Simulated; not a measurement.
# In2S3 (alpha (ferroelectric) quintuple layer): the gap up the ladder of methods, part 2 of 2

What gap does each level of theory give for In2S3 (alpha (ferroelectric) quintuple layer), and in what time?

Density functionals, hybrids and G0W0, plane waves, PAW. Known limits of the many-body steps: finite bands, screening cutoff and k mesh; no spin-orbit coupling in G0W0; d shells not analysed; screening cutoff under 40 eV in some runs; crude mesh.

So far. Step 5 (PBE0 on the 3×3×1 mesh): Over mesh and listed points the gap is 2.708 eV, from k = (0.000, 0.167, 0.000) to k = Γ. The least direct gap found is 2.775 eV, at k = Γ. On the 3×3×1 mesh alone the same run gives 2.775 eV, so that mesh misses an edge of PBE0: 2.775 − 2.708 = +0.067 eV. PBE0 against HSE06: 2.708 − 2.019 = +0.689 eV, with the same mesh, files and cutoff, and both edges at the same k points. The program's warnings for this run: metallic iterate; xc potential rough in thin density.

In doubt: masses and optical values from hybrid runs of this build are listed as unsure (step 7), which bears on the screening that GW takes from such a start.

## 7. G0W0@HSE06, 6×6×1 mesh, 266 empty bands, screening to 39 eV, PAW set soft_1 files

This step: G0W0 on HSE06, plane waves, PAW; PAW set soft_1.

Input file input.yaml:

```yaml
crystal:
  lattice:
    - [3.9282506476, 0.0, 0.0]
    - [-1.9641253238, 3.4019648532, 0.0]
    - [0.0, 0.0, 36.0]
  atoms:
    - { symbol: S, position: [0.0, 0.0, 0.5887196064] }
    - { symbol: In, position: [0.3333333333, 0.6666666667, 0.556910263] }
    - { symbol: S, position: [0.3333333333, 0.6666666667, 0.4899524445] }
    - { symbol: In, position: [0.6666666667, 0.3333333333, 0.4447560755] }
    - { symbol: S, position: [0.0, 0.0, 0.4112803936] }
  periodic: [true, true, false]
kpoints:
  mp_grid: { grid: [6, 6, 1] }
hamiltonian:
  xc: hse06
  pseudopotentials: { kind: paw, paw: { folder: soft_1 } }
scf:
  occupations: { method: fixed }
gw:
  n_empty_bands: 266
  ecut_chi: 39.0
  qp_bands: [v2, c2]
  qp_kpoints: band_edges
  screening: { model: contour_deformation }
```

Started as:

```console
$ dft run input.yaml --threads 4 --pin off --max-ram 17510MiB --backend cpu --events-out ev --progress --plain --runs-dir out
```

Numbers of over 12 decimals in the logs are rounded to 6 here.

Output:

```text
[...]
Crystal: 5 atoms, lattice volume = 481.096 Å³
Basis set: ecut = 420 eV, 9529 PW (Γ)
Bands: 27, of which v1, the nominal top of the filled ones, is band 22 counted from 1 (21 counted from 0)
Symmetry: 6 space group operations
[...]
k-points: 7 of 36 (time reversal used)
[...]
1    23     -4.1049   -10.0171    -2.8296   -13.7465  0.8060    -3.1933    -3.2051  root
     1    24     -2.6805    -9.8182    -3.0764   -13.8080  0.8033    -1.7531    -1.7672  root
[...]
6    21     -8.3602   -17.7477     2.1816   -15.5073  0.7661    -8.4191    -8.4190  root
     6    22     -7.1617   -17.7557     2.3411   -15.3688  0.7636    -7.2075    -7.2074  root
     6    23     -3.1542    -8.1184    -2.9865   -11.8777  0.8100    -2.3724    -2.3814  root
     6    24     -2.9040   -10.0788    -3.1695   -14.2906  0.7986    -1.8418    -1.8617  root
[key lines of the parts left out:]
Free energy (F): -13914.350384 eV
Fermi energy:    -6.966080 eV
```

Run time: 8.2 min. Hardware: 4 threads of Arm Neoverse V2, shared host; peak memory 7.4 GiB.

This step gave:

| Item | Value |
| --- | --- |
| bands summed | 288 |
| plane waves in the screening matrix | 217 |
| G0W0 gap over the corrected points | 2.735 eV |
| k of the valence top | 0, 0.1667, 0 |
| k of the conduction bottom | 0, 0, 0 |
| starting gap on the mesh | 1.970 eV |
| Z at the valence top | 0.7769 |
| Z at the conduction bottom | 0.8146 |
| least direct G0W0 gap over the corrected points | 2.781 eV |

Over all 7 irreducible mesh points the G0W0 gap is 2.735 eV, from k = (0.000, 0.167, 0.000) to k = Γ. The HSE06 gap of this run on the mesh is 1.970 eV. The two states that bound the G0W0 gap lie that far apart at the start, so the correction of the gap is 2.735 − 1.970 = +0.765 eV. G0W0@HSE06 against G0W0@PBE with 288 bands (a further run, in the table below): 2.735 − 2.295 = +0.440 eV, with the same mesh, files and cutoffs, and both edges at the same k points. The program's warnings for this run: metallic iterate.

## 8. The ladder

Each gap is the least one over the points named; times are wall times on shared hosts, not benchmarks. A G0W0 time includes the run's own self-consistent start. Runs with listed points see these and the mesh alone, so an edge that moves elsewhere is missed. Rows marked * are further runs, not shown as steps, whose inputs differ from the G0W0 step on the same start in the columns given; solver thresholds can differ too.

| level | mesh | files, cutoff | bands summed, screening | points | gap (eV) | valence top | conduction bottom | least direct gap (eV) | time |
| --- | --- | --- | --- | --- | --- | --- | --- | --- | --- |
| PBE | 6×6×1 | soft_1 PAW, 420 eV | - | mesh and path | 1.163 | (0.000, 0.167, 0.000) | Γ | 1.239 | 7 s |
| PBE+SOC | 6×6×1 | soft_1 PAW, 420 eV | - | mesh and path | 1.162 | (0.000, 0.167, 0.000) | Γ | 1.213 | 52 s |
| HSE06 | 3×3×1 | soft_1 PAW, 420 eV | - | mesh and listed points | 2.019 | (0.000, 0.167, 0.000) | Γ | 2.076 | 48 s |
| PBE0 | 3×3×1 | soft_1 PAW, 420 eV | - | mesh and listed points | 2.708 | (0.000, 0.167, 0.000) | Γ | 2.775 | 46 s |
| G0W0@PBE* | 6×6×1 | soft_1 PAW, 420 eV | 116, 19.5 eV | all 7 irreducible mesh points | 2.380 | (0.000, 0.167, 0.000) | Γ | 2.456 | 34 s |
| G0W0@PBE* | 6×6×1 | soft_1 PAW, 420 eV | 288, 39 eV | all 7 irreducible mesh points | 2.295 | (0.000, 0.167, 0.000) | Γ | 2.370 | 1.9 min |
| G0W0@PBE | 6×6×1 | soft_1 PAW, 420 eV | 594, 65 eV | all 7 irreducible mesh points | 2.325 | (0.000, 0.167, 0.000) | Γ | 2.395 | 8.3 min |
| G0W0@PBE* | 3×3×1 | soft_1 PAW, 420 eV | 288, 39 eV | all 3 irreducible mesh points | 2.029 | (0.000, 0.333, 0.000) | Γ | 2.043 | 33 s |
| G0W0@HSE06 | 6×6×1 | soft_1 PAW, 420 eV | 288, 39 eV | all 7 irreducible mesh points | 2.735 | (0.000, 0.167, 0.000) | Γ | 2.781 | 8.2 min |

## 9. Summary of results

| Item | Value |
| --- | --- |
| PBE, over mesh and path | 1.163 eV |
| PBE+SOC, over mesh and path | 1.162 eV |
| HSE06, over mesh and listed points | 2.019 eV |
| PBE0, over mesh and listed points | 2.708 eV |
| G0W0@PBE (594 bands, 6×6×1), over all 7 irreducible mesh points | 2.325 eV |
| G0W0@HSE06, over all 7 irreducible mesh points | 2.735 eV |
| known limits | finite bands, screening cutoff and k mesh; no spin-orbit coupling in G0W0; d shells not analysed; screening cutoff under 40 eV in some runs; crude mesh |

**Reading.** The rows run from 1.162 eV (PBE+SOC) to 2.735 eV (G0W0@HSE06). They differ in mesh, bands and screening cutoff of G0W0 and the points over which the gap was sought as well as in level, so only pairs that share these are like for like. PBE+SOC against PBE: 1.162 − 1.163 = −0.001 eV, with the same mesh, set of files (read in its fully relativistic form for the spin-orbit run) and cutoff, and both edges at the same k points. PBE0 against HSE06: 2.708 − 2.019 = +0.689 eV, with the same mesh, files and cutoff, and both edges at the same k points. G0W0@HSE06 against G0W0@PBE with 288 bands: 2.735 − 2.295 = +0.440 eV, with the same mesh, files and cutoffs, and both edges at the same k points. G0W0@PBE (594 bands, 6×6×1) moves the gap of its own start on the mesh by 2.325 − 1.163 = +1.162 eV, between the same two levels. Both edges that PBE shows over mesh and path lie at k points where levels were corrected. Levels at other points were not corrected, so a lower G0W0 gap elsewhere in the zone is not ruled out. G0W0@HSE06 moves the gap of its own start on the mesh by 2.735 − 1.970 = +0.765 eV, between the same two levels. Both edges that HSE06 shows over mesh and listed points lie at k points where levels were corrected. Levels at other points were not corrected, so a lower G0W0 gap elsewhere in the zone is not ruled out. What spin-orbit coupling does to the G0W0 levels was not computed, so no sum with the G0W0 gap is formed. For G0W0@PBE: from 116 bands and 19.5 eV to 594 bands and 65 eV the gap moves by 2.325 − 2.380 = −0.055 eV (rung by rung 2.380, 2.295, 2.325 eV); bands and screening cutoff rise together, so their parts are not told apart. The gap turns back along the series (2.380, 2.295, 2.325 eV), so no line is drawn and the limit is not known. The other G0W0 rows are shown at one basis each (288 bands), so their distance from the limit is not known here. With the 3×3×1 mesh in place of the 6×6×1 mesh and all else as in the G0W0@PBE row with 288 bands, the gap differs by 2.029 − 2.295 = −0.266 eV, and that of the start by 1.228 − 1.163 = +0.065 eV; an edge lies at another k point, so this need not be the shift of one pair of states. For G0W0@HSE06: the program's warnings for this run: metallic iterate. The G0W0 runs are scalar-relativistic. One-shot GW is known to converge slowly in bands for compounds with shallow d shells. The cell holds In; the filling of the d shell and its place against the gap were not analysed here. G0W0 is shown with one set of atomic data (soft_1 PAW), so the error from the files is not known here. A screening cutoff under 40 eV is crude: G0W0@HSE06 with 288 bands at 39 eV, G0W0@PBE with 116 bands at 19.5 eV and G0W0@PBE with 288 bands at 39 eV. The 3×3×1 mesh is crude for this cell: the images of its supercell lie only 12 Å apart. Failed or unusable runs of this series, left out of the table: G0W0@PBE (6×6×1 mesh, soft_1 PAW files, 420 eV, 1051 empty bands) reached its time limit after 25 min.

[Paths, hosts, dates, memory and timing lines, banners, echoed tables and standing remarks are left out of the program output.]

[Logs are printed without paths, hosts, clocks, repeated set-up lines and the standing remarks that a program may print on its own settings, such as how far it seeks lower states.]

[Runs of the session that timed out or met a known fault of the program may be left out.]

[Cells called generated may have been cut or substituted from an entry of the Crystallography Open Database or the Materials Project.]

[Hosts, paths, dates, database ids (printed as entryN), source tags and the programs' standing remarks are cut or masked in the printed files.]
